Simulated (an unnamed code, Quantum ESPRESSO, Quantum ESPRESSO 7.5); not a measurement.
**Band offsets of the InAs/MgSe(110) superlattice, 5 + 5 layers, a = 5.968 Å**

How do the band edges meet in the InAs/MgSe(110) superlattice, 5 + 5 layers, a = 5.968 Å?

Program: Quantum ESPRESSO 7.5. Level of theory: plane-wave DFT, LDA, GBRV ultrasoft pseudopotentials (cross-check by the unnamed code with PAW datasets). Results are calculated unless marked as measured.

### Step 1. The starting structure

The cell holds 20 atoms: 5 In, 5 As, 5 Mg and 5 Se. Cell: a = 5.968 Å, b = 4.220 Å, c = 21.100 Å, α = 90.0°, β = 90.0°, γ = 90.0°. Regions: InAs, 10 atoms (5 In and 5 As); MgSe, 10 atoms (5 Mg and 5 Se). The structure's axis is c.

### Step 2. The superlattice in the unnamed code, atoms held

The atoms stay on the ideal cubic sites, so that each half of the superlattice is the very crystal whose bulk edges are computed below.

Contents of input.yaml:

```yaml
crystal:
  lattice:
    - [5.968, 0.0, 0.0]
    - [0.0, 4.2200132701, 0.0]
    - [0.0, 0.0, 21.1000663506]
  atoms:
    - { symbol: In, position: [0.0, 0.0, 0.0] }
    - { symbol: As, position: [0.25, 0.5, 0.0] }
    - { symbol: In, position: [0.5, 0.5, 0.1] }
    - { symbol: As, position: [0.75, 0.0, 0.1] }
    - { symbol: In, position: [0.0, 0.0, 0.2] }
    - { symbol: As, position: [0.25, 0.5, 0.2] }
    - { symbol: In, position: [0.5, 0.5, 0.3] }
    - { symbol: As, position: [0.75, 0.0, 0.3] }
    - { symbol: In, position: [0.0, 0.0, 0.4] }
    - { symbol: As, position: [0.25, 0.5, 0.4] }
    - { symbol: Mg, position: [0.5, 0.5, 0.5] }
    - { symbol: Se, position: [0.75, 0.0, 0.5] }
    - { symbol: Mg, position: [0.0, 0.0, 0.6] }
    - { symbol: Se, position: [0.25, 0.5, 0.6] }
    - { symbol: Mg, position: [0.5, 0.5, 0.7] }
    - { symbol: Se, position: [0.75, 0.0, 0.7] }
    - { symbol: Mg, position: [0.0, 0.0, 0.8] }
    - { symbol: Se, position: [0.25, 0.5, 0.8] }
    - { symbol: Mg, position: [0.5, 0.5, 0.9] }
    - { symbol: Se, position: [0.75, 0.0, 0.9] }
kpoints:
  mp_grid: { grid: [6, 8, 1] }
hamiltonian:
  xc: lda
scf:
  occupations: { method: fermi_dirac, width: 0.02 }
  convergence: { dr2_threshold: 1.0e-08 }
output:
  eigenvalues: true
  write_potential: true
  write_density: true
  volumetric_format: npy
checkpoint:
  write: relax.run
  compress: false
  write_wavefunctions: false
```

The run is started by

```bash
$ dft run input.yaml --threads 4 --pin off --max-ram 16384MiB --backend cpu --events-out ev --progress --plain --runs-dir out
```

Numbers of over 12 decimals in the logs are rounded to 6 here.

What it wrote:

```text
Engine: dft, aarch64-unknown-linux-gnu
Pseudopotentials: kind: paw
Pseudopotential: In, paw, valence charge 13, recommended cutoff 420 eV (normal), In.paw
Pseudopotential: As, paw, valence charge 15, recommended cutoff 420 eV (normal), As.paw
Pseudopotential: Mg, paw, valence charge 10, recommended cutoff 420 eV (normal), Mg.paw
Pseudopotential: Se, paw, valence charge 16, recommended cutoff 420 eV (normal), Se.paw
Functional definition: SPW92
  exchange = slater_x
  correlation = pw_c
Crystal: 20 atoms, lattice volume = 531.406 Å³
Basis set: ecut = 420 eV, 10359 PW (Γ)
Bands: 162, of which v1, the nominal top of the filled ones, is band 135 counted from 1 (134 counted from 0)
Symmetry: 4 space group operations
Space group: Pmm2 (ITA 25), of the structure as read, at distance tolerance 8.1e-5 Å
k-points: 20 of 48 (time reversal used)
Non-local potential: In, projectors of the file, l = 0: 2, l = 1: 2, l = 2: 2, l = 3: 2
Non-local potential: As, projectors of the file, l = 0: 2, l = 1: 2, l = 2: 3, l = 3: 1
Non-local potential: Mg, projectors of the file, l = 0: 3, l = 1: 2, l = 2: 1
Non-local potential: Se, projectors of the file, l = 0: 2, l = 1: 2, l = 2: 3, l = 3: 1
PAW form: soft (Blöchl's): semilocal exchange-correlation on the pseudo side does not see the compensation charge
PAW frozen core: In, regenerated for the run's functional, and the local potential with it (the file was generated under x = pbe(κ = 0.804, μ = 0.219515), c = pbe(β = 0.066725))
PAW frozen core: As, regenerated for the run's functional, and the local potential with it (the file was generated under x = pbe(κ = 0.804, μ = 0.219515), c = pbe(β = 0.066725))
PAW frozen core: Mg, regenerated for the run's functional, and the local potential with it (the file was generated under x = pbe(κ = 0.804, μ = 0.219515), c = pbe(β = 0.066725))
PAW frozen core: Se, regenerated for the run's functional, and the local potential with it (the file was generated under x = pbe(κ = 0.804, μ = 0.219515), c = pbe(β = 0.066725))
PAW one-centre angular grid: In, 590 points (default); XC on 64 Gauss nodes
PAW one-centre angular grid: As, 590 points (default); XC on 64 Gauss nodes
PAW one-centre angular grid: Mg, 110 points (default); XC on 64 Gauss nodes
PAW one-centre angular grid: Se, 590 points (default); XC on 64 Gauss nodes
Initial density: superposition of atomic densities (neutral atoms: chi_scale 0, normalization atom), corrected by the library's trained network
Initial wavefunctions: pseudopotential atomic-orbital guess
Functional: x = slater, c = lda
SCF iter   1: F=—  HF=-87592.284024 eV  |F-HF|=—  |Δ(HF+E_count)|=         —  Δρ=6.36e-3  dr2=2.20e-1  ethr=1.77e-3  ⟨swp⟩=6.0  Hψ=11452  notcnv=0  defer=89
preconditioner: auto → Resta (q_TF=auto, 2.437 Å⁻¹)  ε∞=3.1  [insulator: Δε(μ)=0.112 eV  Ē_g=12.543 eV  σ=0.020 eV  W_gap=0.89  n_scr=134 (ndim 8)  ℏωp=18.4 eV  f_vac=0.108  D(μ)=0.22/eV (n_scr^D=0)  ε∞_Penn≈3.1]
SCF iter   2: F=—  HF=-87592.226727 eV  |F-HF|=—  |Δ(HF+E_count)|=   5.73e-2  Δρ=2.76e-3  dr2=3.57e-2  ethr=8.17e-5  ⟨swp⟩=2.6  Hψ=5984  notcnv=0  defer=423
SCF iter   3: F=—  HF=-87592.219672 eV  |F-HF|=—  |Δ(HF+E_count)|=   7.06e-3  Δρ=1.25e-3  dr2=9.08e-3  ethr=1.32e-5  ⟨swp⟩=3.0  Hψ=5633  notcnv=0  defer=423
SCF iter   4: F=—  HF=-87592.218388 eV  |F-HF|=—  |Δ(HF+E_count)|=   1.28e-3  Δρ=3.18e-4  dr2=6.23e-4  ethr=3.36e-6  ⟨swp⟩=2.0  Hψ=3537  notcnv=0  defer=423
SCF iter   5: F=—  HF=-87592.218393 eV  |F-HF|=—  |Δ(HF+E_count)|=   4.48e-6  Δρ=7.07e-5  dr2=3.84e-5  ethr=2.31e-7  ⟨swp⟩=2.1  Hψ=5376  notcnv=0  defer=423
SCF iter   6: F=—  HF=-87592.218383 eV  |F-HF|=—  |Δ(HF+E_count)|=   9.98e-6  Δρ=3.01e-5  dr2=6.29e-6  ethr=1.42e-8  ⟨swp⟩=3.0  Hψ=5580  notcnv=0  defer=423
SCF iter   7: F=—  HF=-87592.218372 eV  |F-HF|=—  |Δ(HF+E_count)|=   1.08e-5  Δρ=8.80e-6  dr2=6.00e-7  ethr=2.33e-9  ⟨swp⟩=2.5  Hψ=4888  notcnv=0  defer=423
SCF iter   8: F=—  HF=-87592.218372 eV  |F-HF|=—  |Δ(HF+E_count)|=   2.69e-7  Δρ=2.74e-6  dr2=7.03e-8  ethr=2.22e-10  ⟨swp⟩=2.0  Hψ=5417  notcnv=0  defer=423
SCF iter   9: F=-87592.218372 eV  HF=-87592.218372 eV  |F-HF|=1.60e-10  |Δ(HF+E_count)|=   1.63e-8  Δρ=9.04e-7  dr2=5.61e-9  ethr=3.70e-12  ⟨swp⟩=10.6  Hψ=14763  notcnv=0
SCF 1 converged in 9 iterations: F = -87592.218372 eV  dr2 = 5.61e-9
  greatest PAW one-centre occupation: 1.000 electrons in one spin orbital (limit 2), on the Mg atom at site 10 (counted from 0), in its partial waves of l = 1
SCF converged after 9 iterations
Free energy (F): -87592.218372 eV
Harris-Foulkes:  -87592.218372 eV  (|F-HF|=1.60e-10)
Internal energy: -87592.218341 eV  (E = F + TS)
E sigma→0 (E₀):  -87592.218356 eV
Entropy (-TS):   -0.000032 eV (-0.002 meV/atom)
Fermi energy:    6.852268 eV
--- Per-component energies (eV) ---
  E_band       = -5474.994193
  E_kinetic    = 2728.146405
  E_local      = -38645.124419  (includes V_loc(G=0)·N_el)
  E_nonlocal   = -3942.792531
  E_hartree    = 17717.467033
  E_xc         = -2129.379240
  E_vxc        = -1589.772308  (∫ρ·V_xc dr)
  E_paw        = -39338.723860  (= ΣΔE_a)
  E_vpaw       = 539.611200  (= ΣTr[D̂ρ^β])
  E_aug_tail   = -0.002757  (compensation charges beyond the density's cutoff)
  E_ewald      = -24005.447012
  E_core_change = 23.638040  (= ΣΔE_core)
  E_smearing   = -0.000032  (= −TS)
  E_closure    = -0.000000  (closes the sum)
  Σ components = -87592.218372   (vs F -87592.218372, Δ=0.00e0)
--- Band table (eV; the first three rows and the last of 20) ---
  k-point 0: bands = [... 131 lower, 6.2150, 6.4057, 6.4260, 6.7344, 6.9702, 8.2615, 8.4045, 8.4723, ... 23 higher]
  k-point 1: bands = [... 131 lower, 5.7433, 5.7510, 6.2711, 6.2805, 7.8265, 8.6080, 8.9017, 8.9444, ... 23 higher]
  k-point 2: bands = [... 131 lower, 5.2633, 5.2806, 5.6347, 6.1679, 8.5322, 9.0144, 9.0248, 9.1757, ... 23 higher]
  k-point 19: bands = [... 131 lower, 5.2055, 5.5052, 5.6427, 5.7793, 7.8846, 8.4381, 9.1319, 9.6718, ... 23 higher]
```

It took 54 s on 4 threads of Arm Neoverse V2, shared host; peak memory 2.6 GiB; 3.6 min of CPU time.

This step gave:

* free energy: -87592.2184 eV
* Fermi energy: 6.852 eV
* gap by band count: 0.2358 eV
* symmetry operations: 4

### Step 3. Self-consistent run of bulk InAs

Each bulk is run alone at the common lattice constant, to place its band edges against its own mean potential.

Level of this step: plane-wave DFT, LDA, GBRV ultrasoft pseudopotentials (Quantum ESPRESSO 7.5).

System of this step: InAs, zinc blende at a = 5.968 Å. It takes space group F-43m (No. 216, cubic). The conventional cell has a = 5.968 Å, b = 5.968 Å, c = 5.968 Å, α = 90.00°, β = 90.00°, γ = 90.00°. Nearest to In lie 4 As at 2.58 Å. Nearest to As lie 4 In at 2.58 Å. Farther neighbours are not listed.

Contents of a.in:

```
&control
  prefix = 'a'
  outdir = './out'
  pseudo_dir = './pseudo'
  calculation = 'scf'
  tprnfor = .true.
/
&system
  ibrav = 0
  nat = 4
  ntyp = 2
  ecutwfc = 40
  ecutrho = 200
  occupations = 'smearing'
  smearing = 'fd'
  degauss = 0.002
/
&electrons
  conv_thr = 1e-07
  mixing_beta = 0.5
  electron_maxstep = 120
/
ATOMIC_SPECIES
  In  114.8180  in_lda_v1.4.uspp.F.UPF
  As  74.9216  as_lda_v1.uspp.F.UPF
CELL_PARAMETERS angstrom
  5.96800000000000 0.00000000000000 0.00000000000000
  0.00000000000000 4.22001327012132 0.00000000000000
  0.00000000000000 0.00000000000000 4.22001327012132
ATOMIC_POSITIONS crystal
  In  0.000000000000 0.000000000000 0.000000000000
  As  0.250000000000 0.500000000000 0.000000000000
  In  0.500000000000 0.500000000000 0.500000000000
  As  0.750000000000 0.000000000000 0.500000000000
K_POINTS automatic
  6 8 8 0 0 0
```

The run is started by

```bash
$ OMP_NUM_THREADS=1 mpirun -n 4 pw.x -nk 4 -in a.in > a.out
```

What it wrote:

```text
Program PWSCF v.7.5 starts
[citation notice left out]

     Parallel version (MPI & OpenMP), running on       4 processor cores
     Number of MPI processes:                 4
     Threads/MPI process:                     1

     MPI processes distributed on     1 nodes
[...]
Current dimensions of program PWSCF are:
     Max number of different atomic species (ntypx) = 10
     Max number of k-points (npk) =  40000
     Max angular momentum in pseudopotentials (lmaxx) =  4
     Found identity + ( -0.5000 -0.5000 -0.5000) symmetry
     This is a supercell, fractional translations are disabled
     Message from routine setup:
     using ibrav=0 with symmetry is DISCOURAGED, use correct ibrav instead

     K-points division:     npool     =       4
     Subspace diagonalization in iterative solution of the eigenvalue problem:
     a serial algorithm will be used

     G-vector sticks info
     --------------------
     sticks:   dense  smooth     PW     G-vecs:    dense   smooth      PW
     Sum        1425    1145    349                34271    24473    4129

     Using Slab Decomposition

     bravais-lattice index     =            0
     lattice parameter (alat)  =      11.2779  a.u.
     unit-cell volume          =     717.2211 (a.u.)^3
     number of atoms/cell      =            4
     number of atomic types    =            2
     number of electrons       =        36.00
     number of Kohn-Sham states=           22
     kinetic-energy cutoff     =      40.0000  Ry
     charge density cutoff     =     200.0000  Ry
     scf convergence threshold =      1.0E-07
     mixing beta               =       0.5000
     number of iterations used =            8  plain     mixing
     Exchange-correlation= SLA  PZ   NOGX NOGC
                           (   1   1   0   0   0   0   0)

     celldm(1)=  11.277886  celldm(2)=   0.000000  celldm(3)=   0.000000
     celldm(4)=   0.000000  celldm(5)=   0.000000  celldm(6)=   0.000000

     crystal axes: (cart. coord. in units of alat)
               a(1) = (   1.000000   0.000000   0.000000 )
               a(2) = (   0.000000   0.707107   0.000000 )
               a(3) = (   0.000000   0.000000   0.707107 )

     reciprocal axes: (cart. coord. in units 2 pi/alat)
               b(1) = (  1.000000  0.000000  0.000000 )
               b(2) = (  0.000000  1.414214  0.000000 )
               b(3) = (  0.000000  0.000000  1.414214 )

     PseudoPot. # 1 for In read from file:
     ./pseudo/in_lda_v1.4.uspp.F.UPF
     Pseudo is Ultrasoft + core correction, Zval = 13.0
     Generated by new atomic code, or converted to UPF format
     Using radial grid of  889 points,  6 beta functions with:
                l(1) =   0
                l(2) =   0
                l(3) =   1
                l(4) =   1
                l(5) =   2
                l(6) =   2
     Q(r) pseudized with  6 coefficients,  rinner =    1.400   1.400   1.400
                                                       1.400   1.400

     PseudoPot. # 2 for As read from file:
     ./pseudo/as_lda_v1.uspp.F.UPF
     Pseudo is Ultrasoft + core correction, Zval =  5.0
     Generated by new atomic code, or converted to UPF format
     Using radial grid of  875 points,  6 beta functions with:
                l(1) =   0
                l(2) =   0
                l(3) =   1
                l(4) =   1
                l(5) =   2
                l(6) =   2
     Q(r) pseudized with  8 coefficients,  rinner =    1.300   1.300   1.300
                                                       1.300   1.300

     atomic species   valence    mass     pseudopotential
     In               13.00   114.81800     In( 1.00)
     As                5.00    74.92160     As( 1.00)

      8 Sym. Ops. (no inversion) found

   Cartesian axes

     site n.     atom                  positions (alat units)
         1        In     tau(   1) = (   0.0000000   0.0000000   0.0000000  )
         2        As     tau(   2) = (   0.2500000   0.3535534   0.0000000  )
         3        In     tau(   3) = (   0.5000000   0.3535534   0.3535534  )
         4        As     tau(   4) = (   0.7500000   0.0000000   0.3535534  )

     number of k points=    60  Fermi-Dirac smearing, width (Ry)=  0.0020
                       cart. coord. in units 2pi/alat
        k(    1) = (   0.0000000   0.0000000   0.0000000), wk =   0.0052083
        k(    2) = (   0.0000000   0.0000000   0.1767767), wk =   0.0208333
        k(    3) = (   0.0000000   0.0000000   0.3535534), wk =   0.0208333
        k(    4) = (   0.0000000   0.0000000   0.5303301), wk =   0.0208333
        k(    5) = (   0.0000000   0.0000000  -0.7071068), wk =   0.0104167
        k(    6) = (   0.0000000   0.1767767   0.1767767), wk =   0.0208333
        k(    7) = (   0.0000000   0.1767767   0.3535534), wk =   0.0416667
        k(    8) = (   0.0000000   0.1767767   0.5303301), wk =   0.0416667
        k(    9) = (   0.0000000   0.1767767  -0.7071068), wk =   0.0208333
        k(   10) = (   0.0000000   0.3535534   0.3535534), wk =   0.0208333
[...]
k(   60) = (  -0.5000000  -0.7071068  -0.7071068), wk =   0.0052083

     Dense  grid:    34271 G-vectors     FFT dimensions: (  54,  36,  36)

     Smooth grid:    24473 G-vectors     FFT dimensions: (  45,  36,  36)

     Initial potential from superposition of free atoms

     starting charge      32.9996, renormalised to      36.0000
     Starting wfcs are   26 randomized atomic wfcs

     Self-consistent Calculation

     iteration #  1     ecut=    40.00 Ry     beta= 0.50
     Davidson diagonalization with overlap
     ethr =  1.00E-02,  avg # of iterations =  3.2

     total energy              =    -344.10460222 Ry
     estimated scf accuracy    <       5.04499361 Ry

     iteration #  2     ecut=    40.00 Ry     beta= 0.50
[...]
total energy              =    -345.82208029 Ry
     estimated scf accuracy    <       0.44310664 Ry

     iteration #  3     ecut=    40.00 Ry     beta= 0.50
[...]
total energy              =    -345.88972308 Ry
     estimated scf accuracy    <       0.01258475 Ry

     iteration #  4     ecut=    40.00 Ry     beta= 0.50
[...]
total energy              =    -345.89230306 Ry
     estimated scf accuracy    <       0.00119062 Ry

     iteration #  5     ecut=    40.00 Ry     beta= 0.50
[...]
c_bands:  2 eigenvalues not converged
[...]
total energy              =    -345.89255231 Ry
     estimated scf accuracy    <       0.00001061 Ry

     iteration #  6     ecut=    40.00 Ry     beta= 0.50
[...]
total energy              =    -345.89257151 Ry
     estimated scf accuracy    <       0.00000124 Ry

     iteration #  7     ecut=    40.00 Ry     beta= 0.50
[...]
total energy              =    -345.89257170 Ry
     estimated scf accuracy    <       0.00000028 Ry

     iteration #  8     ecut=    40.00 Ry     beta= 0.50
[...]
End of self-consistent calculation

          k = 0.0000 0.0000 0.0000 (  2995 PWs)   bands (ev):

    -7.8182  -7.5988  -7.5988  -7.5987  -7.5037  -7.5037  -7.5010  -7.4531
    -7.4528  -7.4266  -5.3998  -3.1957   0.6976   4.3247   4.3247   6.5622
     6.8186   6.8191   6.8191   8.1716   8.7656  10.6461

          k = 0.0000 0.0000 0.1768 (  3040 PWs)   bands (ev):

    -7.8117  -7.6179  -7.5950  -7.5925  -7.5146  -7.5074  -7.4928  -7.4547
    -7.4525  -7.4302  -5.2814  -3.1822   0.7360   3.8777   4.4278   5.2455
     6.4717   6.7579   7.8468   8.4681   9.4108  10.5783

          k = 0.0000 0.0000 0.3536 (  3040 PWs)   bands (ev):

    -7.7952  -7.6624  -7.5846  -7.5778  -7.5317  -7.5172  -7.4786  -7.4575
    -7.4502  -7.4386  -4.9456  -3.2088   0.8379   3.3057   3.8133   4.7233
     5.6158   6.5543   8.6082   8.7911  10.7193  11.0714

          k = 0.0000 0.0000 0.5303 (  3064 PWs)   bands (ev):

    -7.7747  -7.7108  -7.5691  -7.5646  -7.5462  -7.5324  -7.4625  -7.4588
    -7.4485  -7.4484  -4.4478  -3.4283   1.0685   2.5670   3.2734   4.6256
     5.1690   6.1855   9.1474   9.1553  11.2569  11.5828

          k = 0.0000 0.0000-0.7071 (  3076 PWs)   bands (ev):

    -7.7486  -7.7486  -7.5556  -7.5555  -7.5508  -7.5506  -7.4562  -7.4560
    -7.4513  -7.4512  -3.8882  -3.8882   1.6252   1.6253   3.7798   3.7799
     5.6907   5.6907   9.3707   9.3708  11.7491  11.7493

          k = 0.0000 0.1768 0.1768 (  3057 PWs)   bands (ev):

    -7.8062  -7.6402  -7.5860  -7.5859  -7.5216  -7.5109  -7.4865  -7.4591
    -7.4494  -7.4335  -5.1658  -3.1640   0.7671   3.9695   3.9892   4.7866
     6.2390   6.2395   8.5526   9.1530   9.6654   9.9215

[...]
the Fermi energy is     6.8446 ev

!    total energy              =    -345.89257178 Ry
     estimated scf accuracy    <       0.00000003 Ry
     smearing contrib. (-TS)   =      -0.00002559 Ry
     internal energy E=F+TS    =    -345.89254620 Ry

     The total energy is F=E-TS. E is the sum of the following terms:
     one-electron contribution =    -114.48751349 Ry
     hartree contribution      =      81.59546276 Ry
     xc contribution           =    -136.77687313 Ry
     ewald contribution        =    -176.22362235 Ry

     convergence has been achieved in   8 iterations

     Forces acting on atoms (cartesian axes, Ry/au):

     atom    1 type  1   force =     0.00000000    0.00000000    0.00000000
     atom    2 type  2   force =    -0.00000092    0.00000000    0.00000000
     atom    3 type  1   force =     0.00000000    0.00000000    0.00000000
     atom    4 type  2   force =     0.00000092    0.00000000    0.00000000

     Total force =     0.000001     Total SCF correction =     0.000046
     SCF correction compared to forces is large: reduce conv_thr to get better values

[...]
=------------------------------------------------------------------------------=
   JOB DONE.
=------------------------------------------------------------------------------=
```

Read from the output:

| Item | Value |
| --- | --- |
| free energy | -4706.1082 eV |
| energy at zero smearing | -4706.1080 eV |
| Fermi energy | 6.845 eV |

The run needed 8 iterations to bring the estimated error under 1e-07 Ry.

[end of part 1 of 7]

[Logs are printed without paths, hosts, clocks, repeated set-up lines and the standing remarks that a program may print on its own settings, such as how far it seeks lower states.]

[Hosts, paths, dates, database ids (printed as entryN), source tags and the programs' standing remarks are cut or masked in the printed files.]

[Maps of the electrostatic potential energy from the unnamed code leave out the sawtooth potential of an applied field or a dipole correction, so their vacuum need not be flat; planar profiles and work functions include it.]
